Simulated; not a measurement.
# H-capped Ge nanowire along [111] (64 atoms): a short ab initio trajectory, part 2 of 2

How do the atoms of H-capped Ge nanowire along [111] (64 atoms) move, and what local order do they keep?

Kohn-Sham DFT, revPBE, PAW (set soft_2), plane waves.

The cell: 34 Ge and 30 H. The Brillouin zone is sampled at Γ only, in a cell whose periodic width is 10 Å.

So far. Step 3 (Dynamics started at 600 K): Over the second half of 68 fs the temperature averages 371 K, rising from about 337 to 427 K (means over the first and last quarter of that half). The conserved energy stays within 0.056 meV/atom, peak to peak. From first frame to last H has the largest mean square displacement, 0.18 Å² at the end; the farthest move is 0.76 Å.

### Step 4. Distances and neighbours late in the run

The g(r) is a mean over the second half; what follows it is taken at the last frame.

Bonds before and after, by the cutoffs listed below:

| pair | bonds before | bonds after | mean before (Å) | mean after (Å) | spread before (Å) | spread after (Å) |
| --- | --- | --- | --- | --- | --- | --- |
| Ge-Ge | 53 | 53 | 2.452 | 2.484 | 0.024 | 0.050 |
| Ge-H | 30 | 30 | 1.530 | 1.530 | 0.027 | 0.033 |

Mean of 15 frames; normalised to the volume that the atoms fill. g(r), total and by pair (bins of 0.2 Å):

| r (Å) | total | Ge-Ge | Ge-H | H-H |
| --- | --- | --- | --- | --- |
| 1.40 | 0.42 | 0.00 | 0.84 | 0.00 |
| 1.60 | 3.15 | 0.00 | 6.35 | 0.00 |
| 1.80 | 0.02 | 0.00 | 0.04 | 0.00 |
| 2.00 | 0.00 | 0.00 | 0.00 | 0.00 |
| 2.20 | 0.08 | 0.00 | 0.00 | 0.35 |
| 2.40 | 2.00 | 6.27 | 0.00 | 1.05 |
| 2.60 | 0.94 | 2.67 | 0.00 | 0.84 |
| 2.80 | 0.07 | 0.00 | 0.04 | 0.24 |
| 3.00 | 0.26 | 0.00 | 0.23 | 0.68 |
| 3.20 | 0.84 | 0.00 | 1.44 | 0.57 |
| 3.40 | 1.18 | 0.00 | 1.94 | 0.97 |
| 3.60 | 0.49 | 0.04 | 0.53 | 0.99 |
| 3.80 | 0.84 | 1.16 | 0.36 | 1.52 |
| 4.00 | 1.91 | 4.41 | 0.76 | 1.28 |
| 4.20 | 1.36 | 2.14 | 1.21 | 0.73 |
| 4.40 | 0.77 | 0.40 | 1.09 | 0.54 |
| 4.60 | 0.98 | 2.19 | 0.57 | 0.36 |
| 4.80 | 0.90 | 2.19 | 0.42 | 0.34 |
| 5.00 | 0.36 | 0.41 | 0.41 | 0.20 |
| 5.20 | 0.47 | 0.00 | 0.89 | 0.12 |
| 5.40 | 0.57 | 0.08 | 0.98 | 0.29 |
| 5.60 | 0.49 | 0.62 | 0.46 | 0.40 |
| 5.80 | 0.39 | 0.66 | 0.18 | 0.51 |
| 6.00 | 0.47 | 0.55 | 0.47 | 0.37 |
| 6.20 | 0.74 | 1.19 | 0.68 | 0.31 |
| 6.40 | 0.56 | 0.49 | 0.64 | 0.46 |
| 6.60 | 0.53 | 0.17 | 0.75 | 0.46 |
| 6.80 | 0.76 | 1.01 | 0.71 | 0.56 |

Bonds by pair of elements; cutoffs follow the first minimum of g(r), held within bounds set by covalent radii, and pairs that aren't listed don't count as bonded:

```csv
pair A-B,cutoff (Å),bonds,mean length (Å),spread (Å),shortest (Å),B about A,A about B
Ge-Ge,2.98,53,2.48,0.05,2.38,3.12,3.12
Ge-H,1.89,30,1.53,0.033,1.47,0.882,1
```

How many atoms have how many bonded neighbours:

```csv
element,mean,1,4
Ge,4,0,34
H,1,30,0
```

Bond angles (no mean is given where the spread exceeds 20°):

```
   angle  count  mean (°)  spread (°)
Ge-Ge-Ge    122       109         5.1
 Ge-Ge-H     74       109         7.2
  H-Ge-H      8       108         3.2
```

First main peaks of g(r), for some of the pairs, lie near 2.48 Å (Ge-Ge), 1.56 Å (Ge-H) and 2.46 Å (H-H). Counting bonds as in the table, all Ge atoms have 4 and all H atoms have 1 bonded neighbour. The Ge-Ge-Ge angle averages 109° with a spread of 5°.

### Step 5. Single point at the last frame

The last frame is solved once more, with the analyses that the dynamics left out.

input.yaml reads:

```yaml
crystal:
  lattice:
    - [19.5001, 0.0, 0.0]
    - [0.0, 18.8146, 0.0]
    - [0.0, 0.0, 9.79994]
  atoms:
    - { symbol: Ge, position: [0.38479, 0.32707, 0.01465] }
    - { symbol: Ge, position: [0.39358, 0.31399, 0.26589] }
    - { symbol: Ge, position: [0.39945, 0.43642, 0.33229] }
    - { symbol: Ge, position: [0.39578, 0.4326, 0.57869] }
    [... 54 atom lines left out ...]
    - { symbol: H, position: [0.77292, 0.3226, 0.94559] }
    - { symbol: H, position: [0.7589, 0.5441, 0.9632] }
    - { symbol: H, position: [0.76104, 0.46746, 0.32381] }
    - { symbol: H, position: [0.76786, 0.6733, 0.27911] }
    - { symbol: H, position: [0.77208, 0.5593, 0.64836] }
    - { symbol: H, position: [0.73311, 0.68141, 0.67272] }
kpoints:
  mp_grid: { grid: [1, 1, 1] }
hamiltonian:
  xc: revpbe
scf:
  occupations: { method: gaussian, width: 0.05 }
output:
  forces: true
  populations: true
  dos:
    method: { smearing: { sigma: 0.08 } }
    de: 0.1
    projected:
      site_lists:
        Ge: [Ge]
        H: [H]
        wire: [0, 1, 2, 3, 4, 5, 6, 7, 8, 9, 10, 11, 12, 13, 14, 15, 16, 17, 18, 19, 20, 21, 22, 23, 24, 25, 26, 27, 28, 29, 30, 31, 32, 33]
        hydrogen: [34, 35, 36, 37, 38, 39, 40, 41, 42, 43, 44, 45, 46, 47, 48, 49, 50, 51, 52, 53, 54, 55, 56, 57, 58, 59, 60, 61, 62, 63]
  eigenvalues: true
  write_density: true
  write_potential: true
  volumetric_format: npy
  elf: true
```

Launch:

```bash
$ dft run input.yaml --threads 4 --pin off --max-ram 8192MiB --backend cpu --events-out ev --progress --plain --runs-dir out
```

Numbers of over 12 decimals in the logs are rounded to 6 here.

Output:

```text
[...]
Crystal: 64 atoms, lattice volume = 3595.466 Å³
Basis set: ecut = 420 eV, 70323 PW (Γ), exchange–correlation on 270×256×144 points (8 copies of the dense FFT grid, shifted against one another)
Bands: 317, of which v1, the nominal top of the filled ones, is band 253 counted from 1 (252 counted from 0)
Symmetry: 1 space group operations
[...]
k-points: 1
[...]
SCF iter   1: F=—  HF=-146638.724880 eV  |F-HF|=—  |Δ(HF+E_count)|=         —  Δρ=2.24e-3  dr2=2.29e-1  ethr=1.77e-3  ⟨swp⟩=6.0  Hψ=1233  notcnv=0  defer=27
[...]
SCF iter  10: F=-146638.682904 eV  HF=-146638.682904 eV  |F-HF|=6.00e-8  |Δ(HF+E_count)|=   2.90e-7  Δρ=7.64e-7  dr2=3.66e-8  ethr=1.98e-11  ⟨swp⟩=19.0  Hψ=2388  notcnv=0
SCF 1 converged in 10 iterations: F = -146638.682904 eV  dr2 = 3.66e-8
[...]
WARN: The output density's exchange-correlation potential varies sharply where the density is thin. Do not read a vacuum level from v_tot or v_xc, or from such a field of the output density. On a cell that repeats whose density bears no net charge and no dipole along the vacuum's axis use v_es (v_loc + v_h of the components); [...]
SCF converged after 10 iterations
Free energy (F): -146638.682904 eV
[...]
Internal energy: -146638.682904 eV  (E = F + TS)
E sigma→0 (E₀):  -146638.682904 eV
Fermi energy:    -0.889040 eV
[...]
--- Forces (eV/Å), atoms counted from 1 ---
  atom   1  Ge     0.10838654     0.10750899    -0.32192129
  atom   2  Ge     0.26632253     0.63433620    -1.06058251
  atom   3  Ge     0.04684315     0.52248754    -0.21122450
  atom   4  Ge    -0.05051506     0.02489244     0.29677077
  atom   5  Ge     0.15452521     0.64848757     0.46911724
  atom   6  Ge     1.45408410     0.68808011    -0.35889633
  atom   7  Ge     0.25829936     0.37566018     0.35574629
  atom   8  Ge     0.27574533    -1.57079626    -0.59313165
  atom   9  Ge     0.23916516     0.44754986     0.20360472
  atom  10  Ge    -0.01905811    -0.25223395     0.09557336
  atom  11  Ge    -0.04181509     0.06260105     0.01781091
  atom  12  Ge     0.82522289    -0.26619697    -0.95212055
  atom  13  Ge    -0.40428751     0.24405080     0.19848866
  atom  14  Ge    -0.37562036    -0.22803273     0.56446611
[...]
atom  63  H      0.32689159    -0.41114256    -0.15252232
  atom  64  H     -0.07727475    -0.07351848    -0.06029539
  max |Σ_I F_I| component: 4.37e-5 eV/Å
--- Band table (eV) ---
[...]
--- Löwdin populations: 64 sites ---
  site symbol       q [e]
     0     Ge     13.9510
     1     Ge     13.7944
     2     Ge     14.0016
[...]
63      H      1.0453
  spilling = 0.003680 (of n_electrons = 506.000000)
```

It took 36 s on 4 threads of Arm Neoverse V2, shared host; peak memory 3.4 GiB.

The program notes that the exchange-correlation potential is rough where the density is thin.

Numbers from this run:

```yaml
free_energy: -146638.6829 eV
free_energy_per_atom: -2291.2294 eV/atom
scf_cycles: 10
r_m_s_force_component: 0.4916 eV/Å
longest_force: 1.705 eV/Å
fermi_energy: -0.889 eV
spacing_of_highest_filled_and_lowest_empty_level: 2.146 eV
spilling_of_the_projection: 0.00368
```

Length of the force by element:

```csv
element,coordination,atoms,mean length of the force (eV/Å),spread,least,most
Ge,all,34,0.840,0.433,0.0774,1.70
H,all,30,0.621,0.387,0.122,1.45
```

Löwdin charges by element (they lack the spilled electrons, 0.029 e an atom on average):

```
element  coordination  atoms  mean charge (e)  spread    least     most
     Ge           all     34           0.0867  0.0662  -0.0016    0.206
      H           all     30          -0.0362  0.0096  -0.0533  -0.0201
```

Charge against the make-up of the first shell:

```
Ge neighbours of Ge  atoms  mean charge (e)
                  2      8            0.179
                  3     14            0.099
                  4     12            0.011
```

By region:

| region | atoms | mean length of the force (eV/Å) |
| --- | --- | --- |
| wire | 34 | 0.84 |
| hydrogen | 30 | 0.621 |

Density of states as counts of states in windows of 1 eV (from the Fermi level), total and the larger projections:

```csv
from (eV),to (eV),total,wire,Ge p,H s,hydrogen,Ge s
-10,-9,6.1,4.9,1.3,1.2,1.2,3.6
-9,-8,11.5,8.9,2.7,2.5,2.5,6.1
-8,-7,12.1,9.8,3.9,2.1,2.1,5.9
-7,-6,4.0,3.4,1.5,0.5,0.5,1.9
-6,-5,11.0,6.4,5.6,4.4,4.4,0.8
-5,-4,28.0,18.5,17.6,9.0,9.0,0.9
-4,-3,23.9,19.5,18.7,4.2,4.2,0.8
-3,-2,26.3,24.0,23.4,2.2,2.2,0.6
-2,-1,10.6,9.4,9.0,1.1,1.1,0.4
-1,0,0.2,0.2,0.2,0.0,0.0,0.0
0,1,0.3,0.3,0.1,0.0,0.0,0.1
1,2,28.7,24.4,15.4,2.4,2.4,8.9
2,3,26.5,19.6,14.9,3.5,3.5,4.7
3,4,41.5,20.6,18.3,4.8,4.8,2.2
```

The curve was stored every 0.10 eV, coarse against its broadening of 0.08 eV, so these counts are rough.

Between -26 and -10 eV lie 372 more states.

The levels nearest the highest filled one (over half full), pooled over k-points and spins:

```
level less the highest filled one (eV)  occupation
                                -0.949           2
                                -0.844           2
                                -0.774           2
                                -0.536           2
                                -0.491           2
                                     0           2
                                  2.15           0
                                  2.18           0
                                  2.30           0
                                  2.32           0
                                  2.41           0
                                  2.49           0
```

ELF in the cb plane at fractional x = 0.394, with atoms of Ge and H within 0.2 Å of it. It is the smooth field of the valence electrons, not physical close to the nuclei.

Values in units of 1e-1, 13 rows by 16 columns, each cell a mean:
```
0.0 0.0 0.0 0.0 0.0 0.0 0.0 0.0 0.0 0.0 0.0 0.0 0.0 0.0 0.0 0.0
0.0 0.0 0.1 1.8 4.1 4.2 2.3 0.3 0.0 0.0 0.0 0.0 0.0 0.0 0.1 0.0
0.8 0.2 1.3 8.0 9.9 9.9 8.2 1.7 0.0 0.0 0.0 0.0 0.1 1.2 2.6 2.2
2.4 3.8 4.9 3.8 4.4 5.8 3.8 0.5 0.0 0.0 0.0 0.0 0.2 2.3 4.7 3.7
3.0 4.6 5.3 3.0 2.8 3.8 2.4 0.4 0.7 1.9 2.1 1.5 1.3 3.2 5.3 4.1
4.1 1.3 0.3 0.4 0.7 0.6 0.3 0.5 3.0 3.4 1.4 2.8 6.3 3.7 1.3 3.1
2.0 0.4 0.6 2.5 3.4 2.8 2.9 3.6 4.3 5.1 5.2 4.4 3.1 2.6 2.7 3.0
2.0 1.3 1.1 3.7 3.7 2.0 3.5 6.1 3.1 1.4 3.2 3.3 0.6 0.3 1.1 2.0
1.6 4.0 6.3 3.4 2.7 4.3 3.8 1.2 1.4 2.0 1.9 0.8 0.2 1.1 3.8 3.0
6.5 3.7 4.3 2.9 2.6 3.2 2.2 0.5 0.0 0.0 0.0 0.0 0.2 3.3 7.9 8.2
5.7 0.8 0.1 0.3 0.5 0.5 0.3 0.1 0.0 0.0 0.0 0.0 0.3 4.2 8.0 8.4
0.2 0.0 0.0 0.0 0.0 0.0 0.0 0.0 0.0 0.0 0.0 0.0 0.0 0.2 0.8 0.8
0.0 0.0 0.0 0.0 0.0 0.0 0.0 0.0 0.0 0.0 0.0 0.0 0.0 0.0 0.0 0.0
```
Columns run along c (9.8 Å), rows up along b (18.8 Å). Atoms in or near the plane, at fractional coordinates: Ge at (0.01, 0.33), Ge at (0.27, 0.31), Ge at (0.33, 0.44), Ge at (0.58, 0.43), Ge at (0.00, 0.68), Ge at (0.25, 0.69), Ge at (0.65, 0.56), Ge at (0.90, 0.56), H at (0.29, 0.77).

Electrostatic potential energy in the cb plane at fractional x = 0.394, with atoms of Ge and H within 0.2 Å of it. With pseudopotentials it is smooth inside the atoms' cores, unlike the true potential.

Ten even steps from '0' (-37 eV) to '9' (3 eV), each cell a mean:
```
999999999999999999999999999
999999999999999999999999999
999999999999999999999999999
999999999999999999999999999
999999988999999999999999999
999999833899999999999999999
357874223789999999999999864
004761001589999999999998620
357887667899999999999998864
899999999999999753358864336
799999999999998510015730002
899999999999998754468875457
999999853347875335899999999
999999620004751001689999999
788999864458875346899999998
014786323689999999999999852
013773000379999999999999851
788997556799999999999999987
999999999999999999999999999
999999999999999999999999999
999999999999999999999999999
999999999999999999999999999
999999999999999999999999999
999999999999999999999999999
```
Columns run along c (9.8 Å; values clipped at the 3rd and 97th percentile), rows up along b (18.8 Å). Atoms in or near the plane, at fractional coordinates: Ge at (0.01, 0.33), Ge at (0.27, 0.31), Ge at (0.33, 0.44), Ge at (0.58, 0.43), Ge at (0.00, 0.68), Ge at (0.25, 0.69), Ge at (0.65, 0.56), Ge at (0.90, 0.56), H at (0.29, 0.77).

Mean Löwdin charges: Ge +0.09, H -0.04 e (they miss 0.37 % of the electrons, so they add up to more than the cell's charge). Charges this small depend on the projection, at times even in sign. The charge on Ge changes by -0.084 e for each Ge neighbour that takes the place of another kind, on average. The largest share in the top eV of filled states is Ge p (87 % of the projected weight), and in the lowest eV of empty states Ge p (58 % of the projected weight).

The surroundings of Ge32, which bears the longest force, nearest first, numbered as they follow in the input and with coordinates relative to it.

```csv
atom,x,y,z,distance (Å),bonds,Löwdin charge (e),Fx,Fy,Fz (eV/Å)
Ge32,0.00,0.00,0.00,0.00,4,0.08,-1.29,1.03,0.42
H61,1.16,-0.68,0.60,1.48,1,-0.03,1.31,-0.55,0.31
Ge31,-0.07,-0.09,-2.38,2.38,4,0.10,0.54,-0.65,-1.05
Ge17,-1.93,-1.36,0.84,2.50,4,0.00,0.13,0.28,-0.73
Ge33,0.05,2.46,0.78,2.58,4,0.10,0.20,-0.73,0.16
H60,1.12,0.76,-2.93,3.23,1,-0.04,0.15,-0.13,-0.04
H62,1.30,3.19,0.17,3.45,1,-0.04,0.07,-0.12,0.06
Ge34,0.32,2.01,3.27,3.85,4,0.19,-0.72,1.08,-0.34
Ge24,-3.86,-0.05,-0.08,3.87,4,0.02,-0.05,-0.11,0.17
Ge18,-1.89,-1.25,3.26,3.97,4,0.01,0.22,0.28,-0.06
```

The column of bonds counts only the pairs Ge-Ge within 2.98 Å, Ge-H within 1.89 Å; other neighbours, such as metal atoms beside each other in a compound, aren't counted, and periodic images can show an atom twice.

### Step 6. Outcome

```json
{
  "mean temperature, second half": "371.4 K",
  "temperature swing, second half": "48.22 K",
  "slope of the conserved energy against time, by least squares": "0.0062 meV/atom/ps",
  "free energy per atom": "-2291.2294 eV/atom",
  "r.m.s. force component": "0.4916 eV/Å",
  "gap (highest filled to lowest empty level)": "2.146 eV",
  "wall time of the 3 DFT runs": "29 min"
}
```

What this shows: Over the second half of 68 fs the temperature averages 371 K, rising from about 337 to 427 K (means over the first and last quarter of that half). The conserved energy stays within 0.056 meV/atom, peak to peak. The mean temperature of 371 K lies well off the 600 K of the input: without a thermostat, part of the starting kinetic energy flows into potential energy (about half from a start near a minimum). The run spans 0.07 ps, too short for its means to be equilibrium values. Counting bonds as in the table, all Ge atoms have 4 and all H atoms have 1 bonded neighbour. The highest filled and lowest empty levels differ by 2.15 eV at Γ alone; the mesh holds the band edges only if they fold onto it, so the gap at this level can be narrower or closed, and states at the surface or the caps may set it.

[Logs are printed without paths, hosts, clocks, repeated set-up lines and the standing remarks that a program may print on its own settings, such as how far it seeks lower states.]

[Hosts, paths, dates, database ids (printed as entryN), source tags and the programs' standing remarks are cut or masked in the printed files.]
